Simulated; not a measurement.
**Simulated STM of Rh(110)-(2x1)-O added row**

Wanted: filled- and empty-state images of Rh(110)-(2x1)-O added row.

Program: an electronic-structure code. Level of theory: plane-wave DFT, LDA, built-in PAW, in the first sound run; inputs show where later runs differ. Results are calculated unless marked as measured.

This is a report of a sequence of runs, with most program output left out.

### 1. Starting point

The cell holds 10 atoms: 9 Rh and 1 O. Its edges and angles: a = 3.800 Å, b = 5.374 Å, c = 22.474 Å, α = 90.0°, β = 90.0°, γ = 90.0°. Vacuum lies along c.

### 2. Relaxation

The structure is relaxed first, because levels and dipoles at a surface follow the positions of the outer atoms.

Contents of input.yaml:

```yaml
crystal:
  lattice:
    - [3.8, 0.0, 0.0]
    - [0.0, 5.374011537, 0.0]
    - [0.0, 0.0, 22.474011537]
  atoms:
    - { symbol: Rh, position: [0.0, 0.0, 0.3782146319] }
    - { symbol: Rh, position: [0.0, 0.5, 0.3782146319] }
    - { symbol: Rh, position: [0.5, 0.25, 0.43799492] }
    - { symbol: Rh, position: [0.5, 0.75, 0.43799492] }
    - { symbol: Rh, position: [0.0, 0.0, 0.497775208] }
    - { symbol: Rh, position: [0.0, 0.5, 0.497775208] }
    - { symbol: Rh, position: [0.5, 0.25, 0.5575554961] }
    - { symbol: Rh, position: [0.5, 0.75, 0.5575554961] }
    - { symbol: Rh, position: [0.0, 0.0, 0.6173357842] }
    - { symbol: O, position: [0.5, 0.0, 0.6217853681] }
kpoints:
  mp_grid: { grid: [7, 5, 1] }
hamiltonian:
  xc: lda
scf:
  occupations: { method: fermi_dirac, width: 0.1 }
  convergence: { dr2_threshold: 1.0e-08 }
efield:
  axis: 3
  dipole_correction: true
  ramp_position: 0.97
  ramp_width: 0.06
relax:
  f_tol: 0.015
  max_steps: 90
  constraints: [{ sites: [0, 1, 2, 3] }]
output:
  write_potential: true
  write_density: true
  volumetric_format: npy
```

Run with:

```sh
dft run input.yaml --threads 4 --pin off --max-ram 6144MiB --backend cpu --events-out ev --progress --plain --runs-dir out
```

It took 23 s on 4 threads of AMD EPYC 9R45, shared host; peak memory 1.3 GiB; 86 s of CPU time.

This run has no spin polarisation although its electron count is odd.

The steps of the relaxation:

| step | energy less that of the first step (eV) | largest force component (eV/Å) |
| --- | --- | --- |
| 1 | 0.0000 | 1.5629 |
| 2 | -0.2866 | 1.0251 |
| 3 | -0.3455 | 0.6889 |
| 4 | -0.4042 | 0.1798 |
| 5 | -0.4091 | 0.0626 |
| 6 | -0.4096 | 0.0128 |

The run keeps the 4 symmetry operations that it works with, so distortions that break them were not tested.

The atoms that moved most (Å):

| atom | dx | dy | dz | length |
| --- | --- | --- | --- | --- |
| Rh9 | 0.000 | 0.000 | -0.247 | 0.247 |
| Rh5 | 0.000 | 0.000 | -0.165 | 0.165 |
| Rh8 | 0.000 | -0.019 | -0.116 | 0.117 |
| Rh7 | 0.000 | 0.019 | -0.116 | 0.117 |
| O10 | 0.000 | 0.000 | 0.070 | 0.070 |
| Rh6 | 0.000 | 0.000 | -0.061 | 0.061 |

Numbers from this step:

- energy at zero smearing: -57054.1721 eV
- work function, upper face: 5.268 eV
- work function, lower face: 4.934 eV
- dipole along the normal: -0.03767 e·Å
- step between the vacuum levels: 0.3338 eV

The relaxation took 6 steps and lowered the energy by 0.41 eV; the largest force on the free atoms ends at 0.013 eV/Å.

The work function of the upper face is 5.27 eV.

### 3. Band densities for the images

This step: plane-wave DFT, LDA, built-in PAW; Tersoff-Hamann images.

In the Tersoff-Hamann model the current follows the density of the states between the Fermi level and the bias, at the tip's place. That density is a faint tail, so the mesh is dense, empty bands are added and converged tightly, and narrow windows give the spectrum.

Contents of input.yaml:

```yaml
crystal:
  lattice:
    - [3.8, 0.0, 0.0]
    - [0.0, 5.374011537, 0.0]
    - [0.0, 0.0, 22.474011537]
  atoms:
    - { symbol: Rh, position: [0.0, 0.0, 0.3782146319] }
    - { symbol: Rh, position: [0.0, 0.5, 0.3782146319] }
    - { symbol: Rh, position: [0.5, 0.25, 0.43799492] }
    - { symbol: Rh, position: [0.5, 0.75, 0.43799492] }
    - { symbol: Rh, position: [0.0, 0.0, 0.4904125766] }
    - { symbol: Rh, position: [0.0, 0.5, 0.4950796818] }
    - { symbol: Rh, position: [0.5, 0.2535255155, 0.5523961448] }
    - { symbol: Rh, position: [0.5, 0.7464744845, 0.5523961448] }
    - { symbol: Rh, position: [0.0, 0.0, 0.6063448467] }
    - { symbol: O, position: [0.5, 0.0, 0.6249046597] }
kpoints:
  mp_grid: { grid: [16, 12, 1] }
hamiltonian:
  xc: lda
scf:
  occupations: { method: fermi_dirac, width: 0.05 }
  convergence: { dr2_threshold: 1.0e-09 }
  n_extra_bands: 22
efield:
  axis: 3
  dipole_correction: true
  ramp_position: 0.97
  ramp_width: 0.06
output:
  band_densities:
    - { e_range: [-0.3, 0] }
    - { e_range: [-1.0, 0] }
    - { e_range: [-2.0, 0] }
    - { e_range: [0, 0.3] }
    - { e_range: [0, 1.0] }
    - { e_range: [0, 2.0] }
    - { e_range: [-2.0, -1.8] }
    - { e_range: [-1.8, -1.6] }
    - { e_range: [-1.6, -1.4] }
    - { e_range: [-1.4, -1.2] }
    - { e_range: [-1.2, -1.0] }
    - { e_range: [-1.0, -0.8] }
    - { e_range: [-0.8, -0.6] }
    - { e_range: [-0.6, -0.4] }
    - { e_range: [-0.4, -0.2] }
    - { e_range: [-0.2, 0.0] }
    - { e_range: [0.0, 0.2] }
    - { e_range: [0.2, 0.4] }
    - { e_range: [0.4, 0.6] }
    - { e_range: [0.6, 0.8] }
    - { e_range: [0.8, 1.0] }
    - { e_range: [1.0, 1.2] }
    - { e_range: [1.2, 1.4] }
    - { e_range: [1.4, 1.6] }
    - { e_range: [1.6, 1.8] }
    - { e_range: [1.8, 2.0] }
  band_residual_tolerance: 0.0001
  dos: { projected: true, e_range: [-5, 4] }
  write_potential: true
  write_density: true
  volumetric_format: npy
```

It took 37 s on 4 threads; peak memory 3.3 GiB; 2.4 min of CPU time.

This step gave:

```
energy at zero smearing        : -57054.1434 eV
work function, upper face      : 5.270 eV
work function, lower face      : 4.940 eV
dipole along the normal        : -0.03722 e·Å
decay constant at -0.3 V       : 1.356 Å⁻¹
decay constant at -1 V         : 1.375 Å⁻¹
decay constant at -2 V         : 1.391 Å⁻¹
decay constant at +0.3 V       : 1.359 Å⁻¹
decay constant at +1 V         : 1.277 Å⁻¹
decay constant at +2 V         : 1.083 Å⁻¹
step between the vacuum levels : 0.3298 eV
```

Tip height over the top atom over a1 and a2. Constant current at the density 6.742e-06 e/Å^3, sample bias +1 V.

Values in Å, 12 rows by 16 columns, each cell a mean:
```
3.83 3.81 3.78 3.73 3.66 3.57 3.48 3.41 3.40 3.44 3.52 3.61 3.69 3.75 3.80 3.82
3.77 3.76 3.72 3.67 3.60 3.52 3.43 3.36 3.34 3.38 3.46 3.55 3.63 3.70 3.74 3.76
3.65 3.63 3.60 3.54 3.47 3.39 3.30 3.23 3.22 3.26 3.34 3.42 3.50 3.57 3.61 3.64
3.51 3.49 3.46 3.40 3.33 3.25 3.16 3.09 3.08 3.12 3.20 3.28 3.36 3.43 3.48 3.50
3.32 3.30 3.27 3.21 3.14 3.05 2.96 2.90 2.89 2.92 3.00 3.09 3.17 3.24 3.28 3.31
3.22 3.21 3.17 3.11 3.04 2.96 2.87 2.81 2.79 2.83 2.90 2.99 3.07 3.14 3.19 3.22
3.29 3.27 3.24 3.18 3.10 3.02 2.93 2.87 2.85 2.89 2.97 3.05 3.13 3.21 3.25 3.28
3.43 3.42 3.38 3.33 3.25 3.17 3.08 3.02 3.00 3.04 3.12 3.20 3.28 3.35 3.40 3.43
3.62 3.60 3.57 3.51 3.44 3.36 3.27 3.20 3.19 3.22 3.30 3.39 3.47 3.54 3.58 3.61
3.73 3.71 3.68 3.63 3.55 3.47 3.38 3.32 3.30 3.34 3.42 3.51 3.59 3.65 3.70 3.72
3.82 3.80 3.77 3.72 3.64 3.56 3.47 3.40 3.39 3.43 3.51 3.60 3.68 3.74 3.78 3.81
3.84 3.83 3.80 3.74 3.67 3.59 3.50 3.43 3.41 3.45 3.54 3.62 3.70 3.77 3.81 3.84
```
Columns: a1 from 0 to 0.963; rows upwards: a2 from 0 to 0.944.

Tip height over the top atom over a1 and a2. Constant current at the density 1.044e-06 e/Å^3, sample bias -0.3 V.

Values in Å, 12 rows by 16 columns, each cell a mean:
```
3.68 3.67 3.67 3.67 3.67 3.67 3.67 3.68 3.68 3.68 3.67 3.67 3.67 3.67 3.67 3.67
3.63 3.63 3.62 3.61 3.61 3.61 3.61 3.61 3.61 3.61 3.61 3.61 3.61 3.62 3.62 3.63
3.52 3.52 3.51 3.50 3.48 3.47 3.46 3.46 3.46 3.46 3.47 3.48 3.49 3.50 3.51 3.52
3.41 3.40 3.39 3.37 3.35 3.33 3.31 3.30 3.30 3.30 3.32 3.33 3.35 3.38 3.39 3.40
3.25 3.24 3.22 3.20 3.17 3.14 3.12 3.10 3.10 3.11 3.13 3.15 3.18 3.21 3.23 3.25
3.17 3.16 3.15 3.12 3.09 3.06 3.03 3.02 3.01 3.02 3.04 3.07 3.10 3.13 3.15 3.17
3.22 3.21 3.20 3.17 3.14 3.11 3.09 3.07 3.07 3.07 3.10 3.12 3.15 3.18 3.20 3.22
3.34 3.34 3.32 3.30 3.27 3.25 3.23 3.22 3.21 3.22 3.24 3.26 3.28 3.31 3.33 3.34
3.50 3.49 3.48 3.47 3.45 3.44 3.43 3.42 3.42 3.42 3.43 3.44 3.46 3.47 3.49 3.49
3.59 3.59 3.58 3.57 3.57 3.56 3.56 3.56 3.56 3.56 3.56 3.56 3.57 3.58 3.58 3.59
3.67 3.66 3.66 3.66 3.66 3.66 3.66 3.66 3.66 3.66 3.66 3.66 3.66 3.66 3.66 3.67
3.69 3.69 3.69 3.69 3.69 3.69 3.70 3.70 3.70 3.70 3.69 3.69 3.69 3.69 3.69 3.69
```
Columns: a1 from 0 to 0.963; rows upwards: a2 from 0 to 0.944.

Tip height over the top atom over a1 and a2. Constant current at the density 7.197e-06 e/Å^3, sample bias -1 V.

Ten even steps from '_' (2.96 Å) to '@' (3.76 Å):
```
@@@@@@@@@@@@@@%%%%%%################%%%%%%@@@@@@@@@@@@
@@@@@@@@@@%%%%%%%%####################%%%%%%%%@@@@@@@@
%%%%%%%%%%%%%%######****************######%%%%%%%%%%%%
%%%%%%########********++++++++++++********########%%%%
######********++++++================++++++********####
++++++++++++======--------::::--------======++++++++++
==========------::::::............::::::------========
--------::::::::......____________......::::::::------
::::::::::::......____________________......::::::::::
--------::::::::......____________......::::::::------
==========------::::::............::::::------========
++++++++++++======--------::::--------======++++++++++
######********++++++================++++++********####
%%%%%%########********++++++++++++********########%%%%
%%%%%%%%%%%%%%######****************######%%%%%%%%%%%%
@@@@@@@@@@%%%%%%%%####################%%%%%%%%@@@@@@@@
@@@@@@@@@@@@@@%%%%%%################%%%%%%@@@@@@@@@@@@
@@@@@@@@@@@@@@%%%%%%%%############%%%%%%%%@@@@@@@@@@@@
```
Columns: a1 from 0 to 0.963; rows upwards: a2 from 0 to 0.944.

Tip height over the top atom over a1 and a2. Constant current at the density 9.969e-06 e/Å^3, sample bias -2 V.

Ten even steps from '_' (3.06 Å) to '@' (3.75 Å):
```
@@@@@@@@@@@@%%%%%%####################%%%%%%@@@@@@@@@@
@@@@@@@@@@%%%%%%######************######%%%%%%@@@@@@@@
%%%%%%%%%%%%######******++++++++******######%%%%%%%%%%
%%##########******++++++++====++++++++******##########
************++++++======--------======++++++**********
++++++++++======------::::::::::::------======++++++++
======--------::::::................::::::--------====
----::::::::::......________________......::::::::::--
::::::::::........____________________........::::::::
----::::::::::......________________......::::::::::--
======--------::::::................::::::--------====
++++++++++======------::::::::::::------======++++++++
************++++++======--------======++++++**********
%%##########******++++++++====++++++++******##########
%%%%%%%%%%%%######******++++++++******######%%%%%%%%%%
@@@@@@@@@@%%%%%%######************######%%%%%%@@@@@@@@
@@@@@@@@@@@@%%%%%%####################%%%%%%@@@@@@@@@@
@@@@@@@@@@@@%%%%%%####################%%%%%%@@@@@@@@@@
```
Columns: a1 from 0 to 0.963; rows upwards: a2 from 0 to 0.944.

Density over a1 and a2. Constant height 3.5 Å over the top atom, sample bias +0.3 V.

Ten even steps from '_' (0.31 × 1e-6 e/Å³) to '@' (2.87 × 1e-6 e/Å³):
```
@@@@@@@@%%%%####********++++++++********####%%%%@@@@@@
%%%%%%%%######****++++++++++++++++++++****######%%%%%%
########****++++++====================++++++****######
****++++++++======--------------------======++++++++**
========--------::::::::::....::::::::::--------======
------::::::::::........................::::::::::----
::::::::..........____________________..........::::::
............________________________________..........
..........____________________________________........
............________________________________..........
::::::::..........____________________..........::::::
------::::::::::........................::::::::::----
========--------::::::::::....::::::::::--------======
****++++++++======--------------------======++++++++**
########****++++++====================++++++****######
%%%%%%%%######****++++++++++++++++++++****######%%%%%%
@@@@@@@@%%%%####********++++++++********####%%%%@@@@@@
@@@@@@@@@@%%%%####********************####%%%%@@@@@@@@
```
Columns: a1 from 0 to 0.963; rows upwards: a2 from 0 to 0.944.

The local density of states 4 A over the top atom by energy, zero at the Fermi level; values in e/(Å³ eV):

| energy (eV) | mean over the cell | over O (atom 10) | over Rh (atom 9) |
| --- | --- | --- | --- |
| -1.90 | 4.4e-7 | 2.0e-7 | 9.2e-7 |
| -1.70 | 2.8e-7 | 2.6e-7 | 4.7e-7 |
| -1.50 | 8.6e-7 | 8.8e-7 | 1.7e-6 |
| -1.30 | 7.7e-7 | 7.7e-7 | 1.3e-6 |
| -1.10 | 9.4e-7 | 1.2e-6 | 1.8e-6 |
| -0.90 | 2.4e-6 | 3.0e-6 | 4.8e-6 |
| -0.70 | 2.9e-6 | 3.1e-6 | 6.6e-6 |
| -0.50 | 1.7e-6 | 2.1e-6 | 3.1e-6 |
| -0.30 | 1.3e-6 | 1.8e-6 | 2.1e-6 |
| -0.10 | 7.7e-7 | 1.1e-6 | 1.3e-6 |
| 0.10 | 1.1e-6 | 1.5e-6 | 2.1e-6 |
| 0.30 | 1.6e-6 | 1.3e-6 | 4.4e-6 |
| 0.50 | 2.3e-6 | 2.3e-6 | 5.8e-6 |
| 0.70 | 1.4e-6 | 8.7e-7 | 3.6e-6 |
| 0.90 | 2.9e-6 | 2.0e-6 | 6.1e-6 |
| 1.10 | 2.4e-6 | 2.0e-6 | 5.0e-6 |
| 1.30 | 1.6e-6 | 6.0e-7 | 4.4e-6 |
| 1.50 | 1.7e-6 | 6.6e-7 | 3.3e-6 |
| 1.70 | 2.4e-6 | 1.8e-6 | 3.5e-6 |
| 1.90 | 1.7e-5 | 1.7e-5 | 2.1e-5 |

States from -2 to 0 eV. The planar mean of the window's density by height over the top atom:

| height over the top atom (Å) | planar mean of the window's density (e/Å³) |
| --- | --- |
| 1.50 | 0.00275 |
| 1.75 | 0.00136 |
| 2.00 | 6.7e-4 |
| 2.25 | 3.3e-4 |
| 2.50 | 1.6e-4 |
| 2.75 | 8.2e-5 |
| 3.00 | 4.0e-5 |
| 3.25 | 2.0e-5 |
| 3.50 | 1.0e-5 |
| 3.75 | 5.0e-6 |
| 4.00 | 2.5e-6 |
| 4.25 | 1.2e-6 |
| 4.50 | 6.2e-7 |
| 4.75 | 3.1e-7 |
| 5.00 | 1.6e-7 |
| 5.25 | 7.8e-8 |
| 5.50 | 4.0e-8 |
| 5.75 | 2.0e-8 |
| 6.00 | 1.0e-8 |
| 6.25 | 5.1e-9 |
| 6.50 | 2.6e-9 |
| 6.75 | 1.3e-9 |

Projected DOS per atom over height of the atomic layer and energy from the Fermi level. Layers: Rh2 Rh2 Rh2 Rh2 RhO from below.

Values in states/eV, 22 rows by 5 columns, each cell a mean:
```
0.21 0.20 0.20 0.18 0.29
0.22 0.18 0.19 0.17 0.17
0.26 0.29 0.15 0.24 0.20
0.26 0.28 0.20 0.28 0.26
0.21 0.21 0.20 0.22 0.16
0.29 0.22 0.26 0.24 0.21
0.26 0.23 0.28 0.29 0.36
0.65 0.65 0.75 0.88 0.74
2.00 2.01 1.97 1.76 1.05
2.24 1.67 1.64 1.64 0.81
2.14 1.45 1.12 1.95 0.76
2.30 1.13 1.13 1.66 1.47
1.83 1.18 1.23 1.36 1.31
2.47 1.23 1.38 1.34 1.20
1.83 0.81 1.10 1.21 0.99
1.88 1.33 1.23 1.54 0.84
2.29 2.29 1.80 2.09 0.69
1.72 1.52 1.57 1.77 0.63
1.17 1.39 0.98 1.30 0.62
1.07 1.79 1.00 1.26 0.43
0.71 1.50 1.55 1.16 0.41
0.70 1.54 1.98 1.28 0.49
```
Columns: height of the atomic layer (Å) from 8.5 to 13.8 (not evenly spaced); rows upwards: energy from the Fermi level (eV) from -4.97 to 3.92.

Band density in the cb plane at fractional x = 0.500, with atoms of Rh and O within 0.2 Å of it.

Ten steps, logarithmic in the rise over the least value, from '0' (0.00 Å⁻³) to '9' (0.40 Å⁻³), each cell a mean:
```
00011121123332112344246663100000000000000000
00001111246776325677523321000000000000000000
00000112357898437998632100000000000000000000
00000112589987326899853100000000000000000000
00000012478875224888853100000000000000000000
00000011245553113665532000000000000000000000
00000000012221001222221000000000000000000000
00000001133432112443321000000000000000000000
00000012367764224777652100000000000000000000
00000012589876325899863100000000000000000000
00000112478998437999742100000000000000000000
00001112347887326888522111000000000000000000
00001111235554213456334542100000000000000000
00011221112221001222157774100000000000000000
```
Columns run along c (16.0 Å, from fractional 0.26 to 0.97 of the cell), rows up along b (5.4 Å). Atoms in or near the plane, at fractional coordinates: Rh at (0.44, 0.25), Rh at (0.44, 0.75), Rh at (0.55, 0.25), Rh at (0.55, 0.75), O at (0.62, 0.00).

Band density in the cb plane at fractional x = 0.500, with atoms of Rh and O within 0.2 Å of it.

Ten steps, logarithmic in the rise over the least value, from '0' (0.0 Å⁻³) to '9' (1.1 Å⁻³), each cell a mean:
```
00001122223443112344346663100000000000000000
00001112346775225678633332000000000000000000
00001112467897337999742110000000000000000000
00000112479987326899752100000000000000000000
00000112468875325898752100000000000000000000
00001111245553224665532100000000000000000000
00001111112321112333321000000000000000000000
00001111223432113444431000000000000000000000
00001112357764225887642100000000000000000000
00000112479986326999853100000000000000000000
00000112468997327999742100000000000000000000
00001112357886326889732221000000000000000000
00001112235554213566435542100000000000000000
00001121112322112233257774100000000000000000
```
Columns run along c (16.0 Å, from fractional 0.26 to 0.97 of the cell), rows up along b (5.4 Å). Atoms in or near the plane, at fractional coordinates: Rh at (0.44, 0.25), Rh at (0.44, 0.75), Rh at (0.55, 0.25), Rh at (0.55, 0.75), O at (0.62, 0.00).

[end of part 1 of 2]

[Logs are printed without paths, hosts, clocks, repeated set-up lines and the standing remarks that a program may print on its own settings, such as how far it seeks lower states.]

[Hosts, paths, dates, database ids (printed as entryN), source tags and the programs' standing remarks are cut or masked in the printed files.]
